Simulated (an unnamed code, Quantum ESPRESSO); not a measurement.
## Ag (Fm-3m): electron–phonon coupling with Quantum ESPRESSO

Wanted: phonons, linewidths and couplings of Ag (Fm-3m) from a second program.

Calculated with the unnamed code and Quantum ESPRESSO 7.5; DFT PBE, scalar-relativistic, plane waves, PAW; PAW set soft_1, in the first sound run; inputs show where later runs differ.

## (1) Starting point

The structure is cubic, space group Fm-3m (No. 225). Conventional cell: a = 4.085 Å, b = 4.085 Å, c = 4.085 Å, α = 90.00°, β = 90.00°, γ = 90.00°. Nearest to Ag lie 12 Ag at 2.89 Å.

## (2) Relaxing cell and atoms

The structure is brought to rest under this functional.

File input.yaml:

```yaml
crystal:
  lattice:
    - [0.0, 2.04275, 2.04275]
    - [2.04275, 0.0, 2.04275]
    - [2.04275, 2.04275, 0.0]
  atoms:
    - { symbol: Ag, position: [0.0, 0.0, 0.0] }
kpoints:
  mp_grid: { grid: [12, 12, 12] }
hamiltonian:
  xc: pbe
  pseudopotentials: { kind: paw, paw: { folder: soft_1 } }
scf:
  occupations: { method: gaussian, width: 0.1 }
output:
  forces: true
  stress: true
  eigenvalues: true
relax:
  adjacent_minimum: "off"
  f_tol: 0.005
  max_steps: 80
  cell: { stress_tol: 0.05 }
```

On the command line:

```console
$ dft run input.yaml --threads 4 --pin off --max-ram 12288MiB --backend cpu --events-out ev --progress --plain --runs-dir out
```

Numbers of over 12 decimals in the logs are rounded to 6 here.

The program printed:

```text
[the first part of the log is left out]
  E_local      = -2158.240354  (includes V_loc(G=0)·N_el)
  E_nonlocal   = 31.734454
  E_hartree    = 1053.346108
  E_xc         = -158.860960
  E_vxc        = -201.050733  (∫ρ·V_xc dr)
  E_paw        = -3955.423741  (= ΣΔE_a)
  E_vpaw       = -500.160987  (= ΣTr[D̂ρ^β])
  E_aug_tail   = 0.000407  (compensation charges beyond the density's cutoff)
  E_ewald      = -2870.534881
  E_smearing   = -0.001673  (= −TS)
  E_closure    = 0.000000  (closes the sum)
  Σ components = -7590.610667   (vs F -7590.610667, Δ=0.00e0)
--- Forces (eV/Å), atoms counted from 1 ---
  atom   1  Ag     0.00000000     0.00000000    -0.00000000
  max |Σ_I F_I| component: 2.88e-32 eV/Å
--- Stress (GPa, compression-positive) ---
       -0.000641       0.000000       0.000000
        0.000000      -0.000641      -0.000000
        0.000000       0.000000      -0.000641
  P = ⅓ Tr σ = -0.0006 GPa (-0.006 kbar)
--- Band table (eV; the first three rows and the last of 72) ---
  k-point 0: bands = ["-75.6489", "-39.0485", "-39.0485", "-39.0485", "8.7544", "11.5793", "11.5793", "11.5793", "12.5341", "12.5341", "31.9855", "35.2689", "35.2689", "35.2689"]
  k-point 1: bands = ["-75.6480", "-39.0576", "-39.0499", "-39.0499", "8.9621", "11.5365", "11.6336", "11.6336", "12.5151", "12.5151", "31.9340", "33.7403", "35.3257", "35.3257"]
  k-point 2: bands = ["-75.6455", "-39.0825", "-39.0537", "-39.0537", "9.5224", "11.4898", "11.7424", "11.7424", "12.5110", "12.5110", "30.0698", "32.8041", "35.3870", "35.3870"]
  k-point 71: bands = ["-75.6309", "-39.1392", "-39.1392", "-39.1015", "10.7712", "11.3350", "11.3350", "12.5472", "13.4622", "21.9671", "21.9671", "22.8506", "24.1175", "38.2389"]
--- Relaxed structure (4 steps of the walk, 4 accepted, 1 SCFs on fresh bases) ---
  F+E_penalty+E_count = -7590.61066651 eV   max|allowed force component| = 0.000e0 eV/Å   (the final SCF, on the basis selected at the relaxed cell)
  cell:  # Å, volume = 17.8862 Å³
    - [0, 2.075690, 2.075690]
    - [2.075690, 0, 2.075690]
    - [2.075690, 2.075690, 0]
  atoms:
    - { symbol: Ag, position: [0.0, 0.0, 0.0] }
```

The job ended after 1.5 s (4 threads of Intel Xeon Platinum 8375C at 2.90GHz (Ice Lake), shared host; peak memory 0.35 GiB).

Relaxation path:

| step | energy less that of the first step (eV) | largest force component (eV/Å) | pressure (GPa) | volume (Å³) |
| --- | --- | --- | --- | --- |
| 1 | 0.0000 | 0.0000 | 4.93 | 17.05 |
| 2 | -0.0066 | 0.0000 | -2.65 | 18.48 |
| 3 | -0.0118 | 0.0000 | -0.30 | 17.95 |
| 4 | -0.0119 | 0.0000 | 0.02 | 17.89 |
| 5 | -0.0122 | 0.0000 | 0.00 | 17.89 |

The log counts 1 steps on a newly chosen plane-wave basis, not all of them marked here; energy and pressure can jump at such steps.

| conventional cell, symmetrised | before | after | change |
| --- | --- | --- | --- |
| a (Å) | 4.085 | 4.151 | +1.6 % |
| b (Å) | 4.085 | 4.151 | +1.6 % |
| c (Å) | 4.085 | 4.151 | +1.6 % |
| volume (Å³/atom) | 17.05 | 17.89 | +4.9 % |

Final coordinates:

```
Ag
1.0
     0.00000    2.07569    2.07569
     2.07569    0.00000    2.07569
     2.07569    2.07569    0.00000
Ag
1
Direct
  0.00000 0.00000 0.00000
```

This step gave:

* pressure: -6.41e-4 GPa
* volume per atom: 17.89 Å³/atom
* metallic on mesh: yes
* gap on the k-mesh: 0 eV

The largest force is now zero by symmetry and the largest stress component 6.4e-4 GPa.

## (3) Ground state with pw.x

ph.x needs a tightly converged ground state on the same k mesh; the cell is that of the step before.

This step: DFT PBE, scalar-relativistic, plane waves, GBRV ultrasoft pseudopotentials (Quantum ESPRESSO 7.5).

File pw.in:

```
&control
   calculation = 'scf'
   prefix = 'x'
   outdir = './tmp'
   pseudo_dir = './pseudo'
   tprnfor = .true.
   tstress = .true.
/
&system
   ibrav = 0
   nat = 1
   ntyp = 1
   ecutwfc = 45.0
   ecutrho = 360.0
   occupations = 'smearing'
   smearing = 'fd'
   degauss = 0.00734986
   nbnd = 17
/
&electrons
   conv_thr = 1.0d-11
   mixing_beta = 0.5
/
ATOMIC_SPECIES
 Ag    107.8682  Ag.upf
CELL_PARAMETERS angstrom
     0.000000000    2.075689829    2.075689829
     2.075689829    0.000000000    2.075689829
     2.075689829    2.075689829    0.000000000
ATOMIC_POSITIONS crystal
 Ag     0.000000000   0.000000000   0.000000000
K_POINTS automatic
 12 12 12 0 0 0
```

On the command line:

```console
$ OMP_NUM_THREADS=1 mpirun -n 4 pw.x -nk 4 -in pw.in > pw.x.log
```

The program printed:

```text
Program PWSCF v.7.5

     This program is part of the open-source Quantum ESPRESSO suite
     for quantum simulation of materials; please cite
         "P. Giannozzi et al., J. Phys.:Condens. Matter 21 395502 (2009);
         "P. Giannozzi et al., J. Phys.:Condens. Matter 29 465901 (2017);
         "P. Giannozzi et al., J. Chem. Phys. 152 154105 (2020);
     in publications or presentations arising from this work. More details at

     Message from routine setup:
     using ibrav=0 with symmetry is DISCOURAGED, use correct ibrav instead

     G-vector sticks info
     --------------------
     sticks:   dense  smooth     PW     G-vecs:    dense   smooth      PW
     Sum         757     379    121                13851     4957     941

     Using Slab Decomposition

     bravais-lattice index     =            0
     lattice parameter (alat)  =       5.5472  a.u.
     unit-cell volume          =     120.7019 (a.u.)^3
     number of atoms/cell      =            1
     number of atomic types    =            1
     number of electrons       =        19.00
     number of Kohn-Sham states=           17
     kinetic-energy cutoff     =      45.0000  Ry
     charge density cutoff     =     360.0000  Ry
     scf convergence threshold =      1.0E-11
     mixing beta               =       0.5000
     number of iterations used =            8  plain     mixing
     Exchange-correlation=  SLA  PW   PBX  PBC
                           (   1   4   3   4   0   0   0)

     celldm(1)=   5.547232  celldm(2)=   0.000000  celldm(3)=   0.000000
     celldm(4)=   0.000000  celldm(5)=   0.000000  celldm(6)=   0.000000

     crystal axes: (cart. coord. in units of alat)
               a(1) = (   0.000000   0.707107   0.707107 )
               a(2) = (   0.707107   0.000000   0.707107 )
               a(3) = (   0.707107   0.707107   0.000000 )

     reciprocal axes: (cart. coord. in units 2 pi/alat)
               b(1) = ( -0.707107  0.707107  0.707107 )
               b(2) = (  0.707107 -0.707107  0.707107 )
               b(3) = (  0.707107  0.707107 -0.707107 )

     PseudoPot. # 1 for Ag read from file:
     ./pseudo/Ag.upf
     Pseudo is Ultrasoft + core correction, Zval = 19.0
     Using radial grid of  887 points,  6 beta functions with:
                l(1) =   0
                l(2) =   0
                l(3) =   1
                l(4) =   1
                l(5) =   2
                l(6) =   2
     Q(r) pseudized with  6 coefficients,  rinner =    1.300   1.300   1.300
                                                       1.300   1.300

     atomic species   valence    mass     pseudopotential
     Ag               19.00   107.86820     Ag( 1.00)

     48 Sym. Ops., with inversion, found

   Cartesian axes

     site n.     atom                  positions (alat units)
         1        Ag     tau(   1) = (   0.0000000   0.0000000   0.0000000  )

     number of k points=    72  Fermi-Dirac smearing, width (Ry)=  0.0073
                       cart. coord. in units 2pi/alat
        k(    1) = (   0.0000000   0.0000000   0.0000000), wk =   0.0011574
        k(    2) = (   0.0589256   0.0589256  -0.0589256), wk =   0.0092593
        k(    3) = (   0.1178511   0.1178511  -0.1178511), wk =   0.0092593
        k(    4) = (   0.1767767   0.1767767  -0.1767767), wk =   0.0092593
        k(    5) = (   0.2357023   0.2357023  -0.2357023), wk =   0.0092593
        k(    6) = (   0.2946278   0.2946278  -0.2946278), wk =   0.0092593
        k(    7) = (  -0.3535534  -0.3535534   0.3535534), wk =   0.0046296
        k(    8) = (   0.1178511   0.0000000  -0.0000000), wk =   0.0069444
        k(    9) = (   0.1767767   0.0589256  -0.0589256), wk =   0.0277778
        k(   10) = (   0.2357023   0.1178511  -0.1178511), wk =   0.0277778
        k(   11) = (   0.2946278   0.1767767  -0.1767767), wk =   0.0277778
        k(   12) = (   0.3535534   0.2357023  -0.2357023), wk =   0.0277778
        k(   13) = (  -0.2946278  -0.4124790   0.4124790), wk =   0.0277778
        k(   14) = (  -0.2357023  -0.3535534   0.3535534), wk =   0.0277778
        k(   15) = (  -0.1767767  -0.2946278   0.2946278), wk =   0.0277778
        k(   16) = (  -0.1178511  -0.2357023   0.2357023), wk =   0.0277778
[...]
k(   65) = (  -0.2357023  -0.4714045   0.7071068), wk =   0.0277778
        k(   66) = (  -0.1767767  -0.4124790   0.6481812), wk =   0.0555556
        k(   67) = (  -0.1178511  -0.3535534   0.5892557), wk =   0.0277778
        k(   68) = (  -0.1178511  -0.4714045   0.7071068), wk =   0.0277778
        k(   69) = (  -0.0589256  -0.4124790   0.6481812), wk =   0.0555556
        k(   70) = (   0.0000000  -0.3535534   0.5892557), wk =   0.0277778
        k(   71) = (  -0.7071068   0.2357023   0.0000000), wk =   0.0138889
        k(   72) = (  -0.7071068   0.3535534   0.0000000), wk =   0.0069444

     Dense  grid:    13851 G-vectors     FFT dimensions: (  36,  36,  36)

     Smooth grid:     4957 G-vectors     FFT dimensions: (  24,  24,  24)

     Initial potential from superposition of free atoms

     starting charge      18.5000, renormalised to      19.0000
     Starting wfcs are   13 randomized atomic wfcs +    4 random wfcs

     Self-consistent Calculation

     iteration #  1     ecut=    45.00 Ry     beta= 0.50
     Davidson diagonalization with overlap
     ethr =  1.00E-02,  avg # of iterations =  5.2

     total energy              =    -295.19860755 Ry
     estimated scf accuracy    <       1.19248198 Ry

     iteration #  2     ecut=    45.00 Ry     beta= 0.50
     Davidson diagonalization with overlap
     ethr =  6.28E-03,  avg # of iterations =  2.0

     total energy              =    -295.57877600 Ry
     estimated scf accuracy    <       0.25562513 Ry

     iteration #  3     ecut=    45.00 Ry     beta= 0.50
     Davidson diagonalization with overlap
     ethr =  1.35E-03,  avg # of iterations =  2.0

     total energy              =    -295.62323312 Ry
     estimated scf accuracy    <       0.00132295 Ry

     iteration #  4     ecut=    45.00 Ry     beta= 0.50
     Davidson diagonalization with overlap
     ethr =  6.96E-06,  avg # of iterations =  3.4

     total energy              =    -295.62365318 Ry
     estimated scf accuracy    <       0.00023973 Ry

     iteration #  5     ecut=    45.00 Ry     beta= 0.50
     Davidson diagonalization with overlap
     ethr =  1.26E-06,  avg # of iterations =  2.0

     total energy              =    -295.62369938 Ry
     estimated scf accuracy    <       0.00000191 Ry

[...]
-75.5556 -38.9922 -38.9637 -38.9637   9.6439  11.6109  11.8633  11.8633
    12.6317  12.6317  30.3036  33.3004  35.7176  35.7176  38.8920  40.2345
    40.2345

          k = 0.1768 0.1768-0.1768 (   607 PWs)   bands (ev):

   -75.5522 -39.0264 -38.9686 -38.9686  10.2124  11.8867  11.8867  11.9460
    12.7728  12.7728  27.1237  32.9864  35.4047  35.4047  38.9199  39.2903
    39.2903

          k = 0.2357 0.2357-0.2357 (   613 PWs)   bands (ev):

   -75.5488 -39.0601 -38.9740 -38.9740  10.3285  11.8045  11.8045  13.0457
    13.0457  13.1466  23.9909  32.3855  34.7544  34.7544  38.6816  38.6816
    39.8879

          k = 0.2946 0.2946-0.2946 (   604 PWs)   bands (ev):

   -75.5463 -39.0844 -38.9777 -38.9777  10.2585  11.7162  11.7162  13.2926
    13.2926  14.8585  21.1991  31.8818  34.1072  34.1072  38.4482  38.4482
    40.9673

          k =-0.3536-0.3536 0.3536 (   610 PWs)   bands (ev):

   -75.5454 -39.0935 -38.9791 -38.9791  10.2200  11.6811  11.6811  13.3899
    13.3899  16.0356  19.6676  31.6958  33.8466  33.8466  38.3941  38.3941
    41.4247

          k = 0.1179 0.0000-0.0000 (   613 PWs)   bands (ev):

   -75.5577 -38.9673 -38.9620 -38.9620   9.1533  11.5969  11.7979  11.7979
    12.5542  12.6996  32.5558  34.7538  34.8797  34.8797  40.9360  40.9360
    41.2459

          k = 0.1768 0.0589-0.0589 (   604 PWs)   bands (ev):

[...]
41.2541

          k = 0.2357 0.1179-0.1179 (   605 PWs)   bands (ev):

[...]
40.7191

          k = 0.2946 0.1768-0.1768 (   611 PWs)   bands (ev):

[...]
40.5566

          k = 0.3536 0.2357-0.2357 (   608 PWs)   bands (ev):

[...]
41.5341

          k =-0.2946-0.4125 0.4125 (   612 PWs)   bands (ev):

[...]
42.3813

          k =-0.2357-0.3536 0.3536 (   611 PWs)   bands (ev):

[...]
42.4523

          k =-0.1768-0.2946 0.2946 (   610 PWs)   bands (ev):

[...]
42.1738

          k =-0.1179-0.2357 0.2357 (   611 PWs)   bands (ev):

[...]
42.1596

          k =-0.0589-0.1768 0.1768 (   608 PWs)   bands (ev):

[...]
k =-0.0000-0.1179 0.1179 (   606 PWs)   bands (ev):

[...]
k = 0.2357 0.0000-0.0000 (   597 PWs)   bands (ev):

[...]
k = 0.2946 0.0589-0.0589 (   609 PWs)   bands (ev):

[...]
k = 0.3536 0.1179-0.1179 (   608 PWs)   bands (ev):

[...]
k = 0.4125 0.1768-0.1768 (   617 PWs)   bands (ev):

[...]
k =-0.2357-0.4714 0.4714 (   614 PWs)   bands (ev):

[...]
k =-0.1768-0.4125 0.4125 (   612 PWs)   bands (ev):

[...]
k =-0.1179-0.3536 0.3536 (   614 PWs)   bands (ev):

[...]
k =-0.0589-0.2946 0.2946 (   611 PWs)   bands (ev):

[...]
k = 0.0000-0.2357 0.2357 (   616 PWs)   bands (ev):

[...]
k = 0.3536 0.0000 0.0000 (   592 PWs)   bands (ev):

[...]
k = 0.4125 0.0589-0.0589 (   613 PWs)   bands (ev):

[...]
k = 0.4714 0.1179-0.1179 (   611 PWs)   bands (ev):

[...]
k =-0.1768-0.5303 0.5303 (   616 PWs)   bands (ev):

[...]
k =-0.1179-0.4714 0.4714 (   615 PWs)   bands (ev):

[...]
k =-0.0589-0.4125 0.4125 (   616 PWs)   bands (ev):

[...]
k = 0.0000-0.3536 0.3536 (   616 PWs)   bands (ev):

[...]
k = 0.4714 0.0000-0.0000 (   624 PWs)   bands (ev):

[...]
k = 0.5303 0.0589-0.0589 (   617 PWs)   bands (ev):

[...]
k =-0.1179-0.5893 0.5893 (   623 PWs)   bands (ev):

[...]
k =-0.0589-0.5303 0.5303 (   624 PWs)   bands (ev):

[...]
k = 0.5893 0.0000-0.0000 (   620 PWs)   bands (ev):

[...]
k = 0.0000-0.5893 0.5893 (   620 PWs)   bands (ev):

[...]
k =-0.7071 0.0000 0.0000 (   636 PWs)   bands (ev):

[...]
k = 0.2357 0.1179 0.0000 (   612 PWs)   bands (ev):

[...]
k = 0.2946 0.1768-0.0589 (   608 PWs)   bands (ev):

[...]
k = 0.3536 0.2357-0.1179 (   615 PWs)   bands (ev):

[...]
k = 0.3536 0.1179 0.0000 (   609 PWs)   bands (ev):

[...]
k = 0.4125 0.1768-0.0589 (   615 PWs)   bands (ev):

[...]
k = 0.0000-0.2357 0.3536 (   616 PWs)   bands (ev):

[...]
k = 0.4714 0.1179-0.0000 (   614 PWs)   bands (ev):

[...]
k = 0.0000-0.3536 0.4714 (   622 PWs)   bands (ev):

[...]
k =-0.1179-0.5893 0.7071 (   619 PWs)   bands (ev):

[...]
k =-0.0589-0.5303 0.6482 (   622 PWs)   bands (ev):

[...]
k =-0.0000-0.4714 0.5893 (   616 PWs)   bands (ev):

[...]
k =-0.7071 0.1179-0.0000 (   620 PWs)   bands (ev):

[...]
k =-0.2357-0.4714 0.7071 (   624 PWs)   bands (ev):

[...]
44.6844

          k =-0.1768-0.4125 0.6482 (   622 PWs)   bands (ev):

[...]
45.3863

          k =-0.1179-0.3536 0.5893 (   620 PWs)   bands (ev):

[...]
44.5998

          k =-0.1179-0.4714 0.7071 (   625 PWs)   bands (ev):

[...]
47.4284

          k =-0.0589-0.4125 0.6482 (   619 PWs)   bands (ev):

   -75.5412 -39.0594 -39.0391 -39.0071  10.8666  11.1436  11.8126  12.7247
    13.4978  20.4358  22.0764  24.1012  25.4819  36.5769  39.4115  40.9256
    45.1468

          k = 0.0000-0.3536 0.5893 (   625 PWs)   bands (ev):

   -75.5415 -39.0538 -39.0449 -39.0035  10.9936  11.4210  11.4664  12.6589
    13.4046  19.8708  22.5295  23.6889  26.3768  36.8462  38.9282  42.1794
    44.2937

          k =-0.7071 0.2357 0.0000 (   618 PWs)   bands (ev):

   -75.5409 -39.0681 -39.0299 -39.0112  10.6708  10.8299  12.2754  12.8883
    13.5823  20.1899  22.8687  24.1140  24.8005  36.0301  37.5456  41.9260
    46.7090

          k =-0.7071 0.3536 0.0000 (   616 PWs)   bands (ev):

   -75.5409 -39.0490 -39.0490 -39.0113  10.8920  11.4558  11.4558  12.6684
    13.5826  22.1004  22.1004  23.0000  24.2521  38.7843  38.7843  40.1182
    43.8490

     the Fermi energy is    16.2591 ev

!    total energy              =    -295.62369932 Ry
     estimated scf accuracy    <          4.0E-13 Ry
     smearing contrib. (-TS)   =      -0.00078410 Ry
     internal energy E=F+TS    =    -295.62291521 Ry

     The total energy is F=E-TS. E is the sum of the following terms:
     one-electron contribution =    -129.55433691 Ry
     hartree contribution      =      73.88686477 Ry
     xc contribution           =     -28.97502076 Ry
     ewald contribution        =    -210.98042232 Ry

     convergence has been achieved in   9 iterations

     Forces acting on atoms (cartesian axes, Ry/au):

     atom    1 type  1   force =     0.00000000    0.00000000    0.00000000

     Total force =     0.000000     Total SCF correction =     0.000000

     Computing stress (Cartesian axis) and pressure

          total   stress  (Ry/bohr**3)                   (kbar)     P=      -10.75
  -0.00007309   0.00000000   0.00000000          -10.75        0.00        0.00
  -0.00000000  -0.00007309   0.00000000           -0.00      -10.75        0.00
  -0.00000000   0.00000000  -0.00007309           -0.00        0.00      -10.75

     Writing all to output data dir ./tmp/x.save/ :
     XML data file, charge density, pseudopotentials, collected wavefunctions

   JOB DONE.
```

This step gave:

* pressure: -1.075 GPa

With these potentials, mesh and smearing the cell is at -1.1 GPa.

[end of part 1 of 4]

[Logs are printed without paths, hosts, clocks, repeated set-up lines and the standing remarks that a program may print on its own settings, such as how far it seeks lower states.]

[Hosts, paths, dates, database ids (printed as entryN), source tags and the programs' standing remarks are cut or masked in the printed files.]
